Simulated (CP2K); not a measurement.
# Near-edge X-ray absorption of fluoroform by TDDFT, part 2 of 3

Aim: the absorption lines of gas-phase fluoroform (C K and F K edges), atom by atom, and how they depend on functional, basis and the core-level correction.

CP2K 2026.2; core excitations of fluoroform by linear-response TDDFT with core-valence separation.

So far. Step 2 (Relaxing the start structure): The optimisation converged. Bond lengths (Å): F1–C2 1.361, C2–F3 1.361, C2–F4 1.360, C–H 1.099. Step 4 (GW2X correction, C K edge): Against PBEh(45%) in aug-cc-pVTZ, the leading line moves by +6.44 eV, to 296.19 eV.

## (6) GW2X correction, F K edge

Level of this step: core excitations by linear-response TDDFT with core-valence separation, all-electron GAPW, PBEh(45%), GW2X correction of the core level (CP2K).

Changed: GW2X switched on. The orbitals of the earlier run with this functional and basis are copied in, so most of the SCF is skipped.

run.inp reads:

```
&GLOBAL
  PROJECT mol
  RUN_TYPE ENERGY
  PRINT_LEVEL LOW
  PREFERRED_DIAG_LIBRARY SCALAPACK
&END GLOBAL
&FORCE_EVAL
  &DFT
    BASIS_SET_FILE_NAME EMSL_BASIS_SETS
    POTENTIAL_FILE_NAME POTENTIAL
    AUTO_BASIS RI_XAS MEDIUM
    CHARGE 0
    &MGRID
      CUTOFF 300
      REL_CUTOFF 50
      NGRIDS 5
    &END MGRID
    &QS
      METHOD GAPW
    &END QS
    &POISSON
      PERIODIC NONE
      PSOLVER WAVELET
    &END POISSON
    &SCF
      SCF_GUESS RESTART
      EPS_SCF 1.0E-07
      MAX_SCF 60
    &END SCF
    &XC
      &XC_FUNCTIONAL
        &HYB_GGA_XC_PBEH
          _BETA 0.45
        &END HYB_GGA_XC_PBEH
      &END XC_FUNCTIONAL
      &HF
        FRACTION 0.45
        &MEMORY
          MAX_MEMORY 3000
        &END MEMORY
      &END HF
    &END XC
    &XAS_TDP
      &DONOR_STATES
        DEFINE_EXCITED BY_INDEX
        ATOM_LIST 1
        STATE_TYPES 1s
        N_SEARCH 4
        LOCALIZE
      &END DONOR_STATES
      TAMM_DANCOFF T
      N_EXCITED 30
      GRID F 150 200
      &KERNEL
        RI_REGION 3
        &XC_FUNCTIONAL
          &HYB_GGA_XC_PBEH
            _BETA 0.45
          &END HYB_GGA_XC_PBEH
        &END XC_FUNCTIONAL
        &EXACT_EXCHANGE
          FRACTION 0.45
        &END EXACT_EXCHANGE
      &END KERNEL
      &GW2X
      &END GW2X
    &END XAS_TDP
    &LOCALIZE
    &END LOCALIZE
  &END DFT
  &SUBSYS
    &CELL
      ABC 11 11 11
      PERIODIC NONE
    &END CELL
    &TOPOLOGY
      &CENTER_COORDINATES
      &END CENTER_COORDINATES
    &END TOPOLOGY
    &COORD
      F     1.090207   -0.688799   -0.360835
      C    -0.000289    0.004090    0.066089
      F    -1.120681   -0.640518   -0.359503
      F     0.029144    1.236903   -0.507137
      H     0.001619    0.088324    1.161387
    &END COORD
    &KIND F
      BASIS_SET aug-cc-pVTZ
      POTENTIAL ALL
    &END KIND
    &KIND C
      BASIS_SET aug-cc-pVTZ
      POTENTIAL ALL
    &END KIND
    &KIND H
      BASIS_SET aug-cc-pVTZ
      POTENTIAL ALL
    &END KIND
  &END SUBSYS
&END FORCE_EVAL
```

Run with:

```console
$ OMP_NUM_THREADS=2 cp2k.psmp -i run.inp -o run.out
```

Numbers of over 12 decimals in the logs are rounded to 6 here.

Log:

```text
 [... SCF ...]
 Total energy:                                              -338.053286
 [...]
  # Start of calculations for donor state of type 1s for atom   1 of kind F
    The following localized MO(s) have been associated with the donor state(s)
    based on the overlap with the components of a minimal STO basis:
                                             Spin   MO index     overlap(sum)
                                                1          2          0.99896
[...]
4                        0.000020
      Final GW2X shift for this donor MO (eV):   4.578590
    Calculations done:
    First singlet XAS excitation energy (eV):                688.678135
    Ionization potentials for XPS (GW2X):                    691.196076
  !===========================================================================!
  !     End of TDDFPT driven X-rays absorption spectroscopy calculations      !
  !===========================================================================!
 ENERGY| Total FORCE_EVAL ( QS ) energy [hartree]           -336.892057
```

It took 21 s on 2 threads of Arm Neoverse V2, shared host; peak memory 2.5 GiB; 36 s of CPU time.

The closing ENERGY line (-336.892 Ha) differs from the SCF total energy (-338.053 Ha); it is printed after the GW2X step and isn't used here.

Against PBEh(45%) in aug-cc-pVTZ, the leading line moves by +4.58 eV, to 688.68 eV.

| atom | GW2X shift (eV) | core ionisation energy (eV) | leading line (eV) | term value (eV) |
| --- | --- | --- | --- | --- |
| F1 | 4.58 | 691.20 | 688.68 | 2.52 |

## (7) Another functional, C K edge

Changed: functional from PBEh(45%) to BHandHLYP.

run.inp reads:

```
&GLOBAL
  PROJECT mol
  RUN_TYPE ENERGY
  PRINT_LEVEL LOW
  PREFERRED_DIAG_LIBRARY SCALAPACK
&END GLOBAL
&FORCE_EVAL
  &DFT
    BASIS_SET_FILE_NAME EMSL_BASIS_SETS
    POTENTIAL_FILE_NAME POTENTIAL
    AUTO_BASIS RI_XAS MEDIUM
    CHARGE 0
    &MGRID
      CUTOFF 300
      REL_CUTOFF 50
      NGRIDS 5
    &END MGRID
    &QS
      METHOD GAPW
    &END QS
    &POISSON
      PERIODIC NONE
      PSOLVER WAVELET
    &END POISSON
    &SCF
      SCF_GUESS ATOMIC
      EPS_SCF 1.0E-07
      MAX_SCF 60
    &END SCF
    &XC
      &XC_FUNCTIONAL
        &HYB_GGA_XC_BHANDHLYP
        &END HYB_GGA_XC_BHANDHLYP
      &END XC_FUNCTIONAL
      &HF
        FRACTION 0.5
        &MEMORY
          MAX_MEMORY 3000
        &END MEMORY
      &END HF
    &END XC
    &XAS_TDP
      &DONOR_STATES
        DEFINE_EXCITED BY_INDEX
        ATOM_LIST 2
        STATE_TYPES 1s
        N_SEARCH 4
        LOCALIZE
      &END DONOR_STATES
      TAMM_DANCOFF T
      N_EXCITED 30
      GRID C 150 200
      &KERNEL
        RI_REGION 3
        &XC_FUNCTIONAL
          &HYB_GGA_XC_BHANDHLYP
          &END HYB_GGA_XC_BHANDHLYP
        &END XC_FUNCTIONAL
        &EXACT_EXCHANGE
          FRACTION 0.5
        &END EXACT_EXCHANGE
      &END KERNEL
    &END XAS_TDP
    &LOCALIZE
    &END LOCALIZE
  &END DFT
  &SUBSYS
    &CELL
      ABC 11 11 11
      PERIODIC NONE
    &END CELL
    &TOPOLOGY
      &CENTER_COORDINATES
      &END CENTER_COORDINATES
    &END TOPOLOGY
    &COORD
      F     1.090207   -0.688799   -0.360835
      C    -0.000289    0.004090    0.066089
      F    -1.120681   -0.640518   -0.359503
      F     0.029144    1.236903   -0.507137
      H     0.001619    0.088324    1.161387
    &END COORD
    &KIND F
      BASIS_SET aug-cc-pVTZ
      POTENTIAL ALL
    &END KIND
    &KIND C
      BASIS_SET aug-cc-pVTZ
      POTENTIAL ALL
    &END KIND
    &KIND H
      BASIS_SET aug-cc-pVTZ
      POTENTIAL ALL
    &END KIND
  &END SUBSYS
&END FORCE_EVAL
```

Log:

```text
 [... SCF ...]
 Total energy:                                              -338.243898
 [...]
  # Start of calculations for donor state of type 1s for atom   2 of kind C
    The following localized MO(s) have been associated with the donor state(s)
    based on the overlap with the components of a minimal STO basis:
                                             Spin   MO index     overlap(sum)
                                                1          4          1.00197
    The next best overlap for spin 1 is 0.00000 for MO with index    1
    Mulliken population analysis retricted to the associated MO(s) yields:
                                                  Spin  MO index     charge
                                                     1         4      1.003
    Calculations done:
    First singlet XAS excitation energy (eV):                291.706936
  !===========================================================================!
  !     End of TDDFPT driven X-rays absorption spectroscopy calculations      !
  !===========================================================================!
 ENERGY| Total FORCE_EVAL ( QS ) energy [hartree]           -338.243898
```

Wall time 40 s (2 threads); peak memory 2.3 GiB.

Against PBEh(45%) in aug-cc-pVTZ, the leading line moves by +1.96 eV, to 291.71 eV; the strength of C2's goes from 0.0828 to 0.0890.

## (8) Another functional, F K edge

Changed: functional from PBEh(45%) to PBEh(60%).

run.inp reads:

```
&GLOBAL
  PROJECT mol
  RUN_TYPE ENERGY
  PRINT_LEVEL LOW
  PREFERRED_DIAG_LIBRARY SCALAPACK
&END GLOBAL
&FORCE_EVAL
  &DFT
    BASIS_SET_FILE_NAME EMSL_BASIS_SETS
    POTENTIAL_FILE_NAME POTENTIAL
    AUTO_BASIS RI_XAS MEDIUM
    CHARGE 0
    &MGRID
      CUTOFF 300
      REL_CUTOFF 50
      NGRIDS 5
    &END MGRID
    &QS
      METHOD GAPW
    &END QS
    &POISSON
      PERIODIC NONE
      PSOLVER WAVELET
    &END POISSON
    &SCF
      SCF_GUESS ATOMIC
      EPS_SCF 1.0E-07
      MAX_SCF 60
    &END SCF
    &XC
      &XC_FUNCTIONAL
        &HYB_GGA_XC_PBEH
          _BETA 0.60
        &END HYB_GGA_XC_PBEH
      &END XC_FUNCTIONAL
      &HF
        FRACTION 0.6
        &MEMORY
          MAX_MEMORY 3000
        &END MEMORY
      &END HF
    &END XC
    &XAS_TDP
      &DONOR_STATES
        DEFINE_EXCITED BY_INDEX
        ATOM_LIST 1
        STATE_TYPES 1s
        N_SEARCH 4
        LOCALIZE
      &END DONOR_STATES
      TAMM_DANCOFF T
      N_EXCITED 30
      GRID F 150 200
      &KERNEL
        RI_REGION 3
        &XC_FUNCTIONAL
          &HYB_GGA_XC_PBEH
            _BETA 0.60
          &END HYB_GGA_XC_PBEH
        &END XC_FUNCTIONAL
        &EXACT_EXCHANGE
          FRACTION 0.6
        &END EXACT_EXCHANGE
      &END KERNEL
    &END XAS_TDP
    &LOCALIZE
    &END LOCALIZE
  &END DFT
  &SUBSYS
    &CELL
      ABC 11 11 11
      PERIODIC NONE
    &END CELL
    &TOPOLOGY
      &CENTER_COORDINATES
      &END CENTER_COORDINATES
    &END TOPOLOGY
    &COORD
      F     1.090207   -0.688799   -0.360835
      C    -0.000289    0.004090    0.066089
      F    -1.120681   -0.640518   -0.359503
      F     0.029144    1.236903   -0.507137
      H     0.001619    0.088324    1.161387
    &END COORD
    &KIND F
      BASIS_SET aug-cc-pVTZ
      POTENTIAL ALL
    &END KIND
    &KIND C
      BASIS_SET aug-cc-pVTZ
      POTENTIAL ALL
    &END KIND
    &KIND H
      BASIS_SET aug-cc-pVTZ
      POTENTIAL ALL
    &END KIND
  &END SUBSYS
&END FORCE_EVAL
```

Log:

```text
 [... SCF ...]
 Total energy:                                              -338.058684
 [...]
  # Start of calculations for donor state of type 1s for atom   1 of kind F
    The following localized MO(s) have been associated with the donor state(s)
    based on the overlap with the components of a minimal STO basis:
                                             Spin   MO index     overlap(sum)
                                                1          2          0.99912
    The next best overlap for spin 1 is 0.00000 for MO with index    1
    Mulliken population analysis retricted to the associated MO(s) yields:
                                                  Spin  MO index     charge
                                                     1         2      1.000
    Calculations done:
    First singlet XAS excitation energy (eV):                690.573267
  !===========================================================================!
  !     End of TDDFPT driven X-rays absorption spectroscopy calculations      !
  !===========================================================================!
 ENERGY| Total FORCE_EVAL ( QS ) energy [hartree]           -338.058684
```

The job ended after 42 s (2 threads; peak memory 2.3 GiB; 77 s of CPU time).

Against PBEh(45%) in aug-cc-pVTZ, the leading line moves by +6.47 eV, to 690.57 eV; the strength of F1's goes from 0.0333 to 0.0470. The next line of F1 over the strength cut lies 2.02 eV higher, against 0.70.

## (9) GW2X on another functional, C K edge

Changed: functional from PBEh(45%) to BHandHLYP and GW2X switched on. The orbitals of the earlier run with this functional and basis are copied in, so most of the SCF is skipped.

run.inp reads:

```
&GLOBAL
  PROJECT mol
  RUN_TYPE ENERGY
  PRINT_LEVEL LOW
  PREFERRED_DIAG_LIBRARY SCALAPACK
&END GLOBAL
&FORCE_EVAL
  &DFT
    BASIS_SET_FILE_NAME EMSL_BASIS_SETS
    POTENTIAL_FILE_NAME POTENTIAL
    AUTO_BASIS RI_XAS MEDIUM
    CHARGE 0
    &MGRID
      CUTOFF 300
      REL_CUTOFF 50
      NGRIDS 5
    &END MGRID
    &QS
      METHOD GAPW
    &END QS
    &POISSON
      PERIODIC NONE
      PSOLVER WAVELET
    &END POISSON
    &SCF
      SCF_GUESS RESTART
      EPS_SCF 1.0E-07
      MAX_SCF 60
    &END SCF
    &XC
      &XC_FUNCTIONAL
        &HYB_GGA_XC_BHANDHLYP
        &END HYB_GGA_XC_BHANDHLYP
      &END XC_FUNCTIONAL
      &HF
        FRACTION 0.5
        &MEMORY
          MAX_MEMORY 3000
        &END MEMORY
      &END HF
    &END XC
    &XAS_TDP
      &DONOR_STATES
        DEFINE_EXCITED BY_INDEX
        ATOM_LIST 2
        STATE_TYPES 1s
        N_SEARCH 4
        LOCALIZE
      &END DONOR_STATES
      TAMM_DANCOFF T
      N_EXCITED 30
      GRID C 150 200
      &KERNEL
        RI_REGION 3
        &XC_FUNCTIONAL
          &HYB_GGA_XC_BHANDHLYP
          &END HYB_GGA_XC_BHANDHLYP
        &END XC_FUNCTIONAL
        &EXACT_EXCHANGE
          FRACTION 0.5
        &END EXACT_EXCHANGE
      &END KERNEL
      &GW2X
      &END GW2X
    &END XAS_TDP
    &LOCALIZE
    &END LOCALIZE
  &END DFT
  &SUBSYS
    &CELL
      ABC 11 11 11
      PERIODIC NONE
    &END CELL
    &TOPOLOGY
      &CENTER_COORDINATES
      &END CENTER_COORDINATES
    &END TOPOLOGY
    &COORD
      F     1.090207   -0.688799   -0.360835
      C    -0.000289    0.004090    0.066089
      F    -1.120681   -0.640518   -0.359503
      F     0.029144    1.236903   -0.507137
      H     0.001619    0.088324    1.161387
    &END COORD
    &KIND F
      BASIS_SET aug-cc-pVTZ
      POTENTIAL ALL
    &END KIND
    &KIND C
      BASIS_SET aug-cc-pVTZ
      POTENTIAL ALL
    &END KIND
    &KIND H
      BASIS_SET aug-cc-pVTZ
      POTENTIAL ALL
    &END KIND
  &END SUBSYS
&END FORCE_EVAL
```

Log:

```text
 [... SCF ...]
 Total energy:                                              -338.243898
 [...]
  # Start of calculations for donor state of type 1s for atom   2 of kind C
    The following localized MO(s) have been associated with the donor state(s)
    based on the overlap with the components of a minimal STO basis:
                                             Spin   MO index     overlap(sum)
                                                1          4          1.00197
[...]
5                       -0.001222
      Final GW2X shift for this donor MO (eV):   3.996979
    Calculations done:
    First singlet XAS excitation energy (eV):                295.703919
    Ionization potentials for XPS (GW2X):                    299.607960
  !===========================================================================!
  !     End of TDDFPT driven X-rays absorption spectroscopy calculations      !
  !===========================================================================!
 ENERGY| Total FORCE_EVAL ( QS ) energy [hartree]           -336.890948
```

It took 21 s on 2 threads; peak memory 2.5 GiB.

The closing ENERGY line (-336.891 Ha) differs from the SCF total energy (-338.244 Ha); it is printed after the GW2X step and isn't used here.

Against PBEh(45%) in aug-cc-pVTZ, the leading line moves by +5.95 eV, to 295.70 eV.

| atom | GW2X shift (eV) | core ionisation energy (eV) | leading line (eV) | term value (eV) |
| --- | --- | --- | --- | --- |
| C2 | 4.00 | 299.61 | 295.70 | 3.91 |

[end of part 2 of 3]

[Banner, clock and machine lines of the logs are left out without a mark of their own.]

[Logs are printed without paths, hosts, clocks, repeated set-up lines and the standing remarks that a program may print on its own settings, such as how far it seeks lower states.]

[Hosts, paths, dates, database ids (printed as entryN), source tags and the programs' standing remarks are cut or masked in the printed files.]
